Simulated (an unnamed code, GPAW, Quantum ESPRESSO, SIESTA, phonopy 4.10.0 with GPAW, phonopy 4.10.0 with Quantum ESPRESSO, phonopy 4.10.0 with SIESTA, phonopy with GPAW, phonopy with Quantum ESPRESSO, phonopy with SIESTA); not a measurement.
## LaSc3 (Pm-3m): frozen phonons in the unit cell

Is this structure of LaSc3 (Pm-3m) stable at the zone centre, and do the programs agree?

Method: DFT PBEsol, plane waves, GBRV ultrasoft pseudopotentials (first level), in Quantum ESPRESSO 7.5.

The structure was built from a prototype and need not be the compound's stable phase.

## Step 1: Starting point

The structure is cubic, space group Pm-3m (No. 221). The conventional cell has a = 4.755 Å, b = 4.755 Å, c = 4.755 Å, α = 90.00°, β = 90.00°, γ = 90.00°. Nearest to La lie 12 Sc at 3.36 Å. Sc has 4 La at 3.36 Å and 8 Sc at 3.36 Å nearest. Farther neighbours are not listed.

As a file:

```cif
data_structure
_symmetry_space_group_name_H-M 'P 1'
_symmetry_Int_Tables_number 1
_cell_length_a 4.7551
_cell_length_b 4.7551
_cell_length_c 4.7551
_cell_angle_alpha 90.000
_cell_angle_beta 90.000
_cell_angle_gamma 90.000
_cell_volume 107.52
loop_
_atom_site_label
_atom_site_type_symbol
_atom_site_fract_x
_atom_site_fract_y
_atom_site_fract_z
_atom_site_occupancy
La1 La 0.00000 0.00000 0.00000 1
Sc2 Sc 0.00000 0.50000 0.50000 1
Sc3 Sc 0.50000 0.00000 0.50000 1
Sc4 Sc 0.50000 0.50000 0.00000 1
```

## Step 2: A first look

A cheap run with smearing and empty bands tells whether the crystal has a gap, which sets the smearing width and the k meshes later on.

This step: DFT PBEsol, scalar-relativistic, plane waves, PAW; PAW set soft_1 (unnamed code).

Input file input.yaml:

```yaml
crystal:
  lattice:
    - [4.75513756, 0.0, 0.0]
    - [0.0, 4.75513756, 0.0]
    - [0.0, 0.0, 4.75513756]
  atoms:
    - { symbol: La, position: [0.0, 0.0, 0.0] }
    - { symbol: Sc, position: [0.0, 0.5, 0.5] }
    - { symbol: Sc, position: [0.5, 0.0, 0.5] }
    - { symbol: Sc, position: [0.5, 0.5, 0.0] }
kpoints:
  mp_grid: { grid: [4, 4, 4] }
hamiltonian:
  xc: pbesol
  pseudopotentials: { kind: paw, paw: { folder: soft_1 }, xc_functional: pbe }
scf:
  occupations: { method: gaussian, width: 0.1 }
output:
  forces: true
  stress: true
  eigenvalues: true
```

Started as:

```
$ dft run input.yaml --threads 4 --pin off --max-ram 9216MiB --backend cpu --events-out ev --progress --plain --runs-dir out
```

Planned after this: relaxing the cell, Quantum ESPRESSO PBEsol; forces on displaced atoms, Quantum ESPRESSO PBEsol (own cell); force constants by phonopy, Quantum ESPRESSO PBEsol (own cell); the level's own cell, GPAW LDA; forces on displaced atoms, GPAW LDA (own cell); from forces to phonons, GPAW LDA (own cell); the two compared: Quantum ESPRESSO PBEsol GBRV ultrasoft 40 (own cell) and GPAW LDA 600 (own cell); the level's own cell, SIESTA PBEsol SZP; forces on displaced atoms, SIESTA PBEsol SZP (own cell); force constants by phonopy, SIESTA PBEsol SZP (own cell); the two compared: Quantum ESPRESSO PBEsol GBRV ultrasoft 40 (own cell) and SIESTA PBEsol SZP (own cell); all levels side by side. Settings of the main run: X PBEsol, P GBRV ultrasoft, cutoff 40 Ry, smearing width 0.00735 Ry, 10×10×10 k-mesh, own relaxed cell on, 1×1×1 supercell, displacement 0.02 Å, n displaced cells 2.

**Question.** What will these runs give for the highest and lowest optical mode, Quantum ESPRESSO PBEsol GBRV ultrasoft 40 (own cell)?

With Quantum ESPRESSO PBEsol the optical modes of LaSc3 at the zone centre run from 113 to 181 cm⁻¹, so it is stable at Γ. Each in its own relaxed cell, GPAW LDA 600 misses Quantum ESPRESSO PBEsol GBRV ultrasoft 40 by 2.2 %, and SIESTA PBEsol SZP, the farthest, misses it by 4.7 % of its highest frequency (root mean square). GPAW LDA 600 (own cell) and SIESTA PBEsol SZP (own cell) stand 6.6 % apart by the same measure.

| Item | Value |
| --- | --- |
| highest and lowest optical mode, Quantum ESPRESSO PBEsol GBRV ultrasoft 40 (own cell) | 181 and 113 cm⁻¹ |
| highest and lowest optical mode, GPAW LDA 600 (own cell) | 180 and 107 cm⁻¹ |
| highest and lowest optical mode, SIESTA PBEsol SZP (own cell) | 186 and 127 cm⁻¹ |
| highest optical zone-centre mode (no LO-TO term) (first level) | 180.9 cm⁻¹ |

The cell of GPAW LDA 600 differs by 4.9 % in volume, so its closeness in frequency holds a cancellation. No row of the table has an imaginary mode at the zone centre; other wavevectors were not solved. These are harmonic frequencies at zero temperature: anharmonic shifts and linewidths and thermal expansion are left out. Spin-orbit coupling is left out, which can matter for the heavy elements here. In a metal the frequencies hang on the k mesh and the smearing, most of all near Kohn anomalies. The unnamed code's run uses PAW files made for PBE under another functional. The structure is a hypothetical one, built on a prototype. The electrons are smeared by 0.1 eV in the forces, which acts like an electron temperature; in a metal or semimetal, modes can move by several per cent with it and with the k mesh.

Wall times in the study that this comes from, which may hold more runs than are used here (LaSc3, 4 atoms), on shared hosts:

| program | run | level | k-mesh | cutoff | basis | supercell | hardware | wall time |
| --- | --- | --- | --- | --- | --- | --- | --- | --- |
| unnamed code | SCF | PBEsol | 4×4×4 | 420 eV | – | – | 4 threads of Arm Neoverse V2 | 0.69 s |

[Host names and launcher messages were left out of these logs when they were recorded.]

[Logs are printed without paths, hosts, clocks, repeated set-up lines and the standing remarks that a program may print on its own settings, such as how far it seeks lower states.]

[Hosts, paths, dates, database ids (printed as entryN), source tags and the programs' standing remarks are cut or masked in the printed files.]
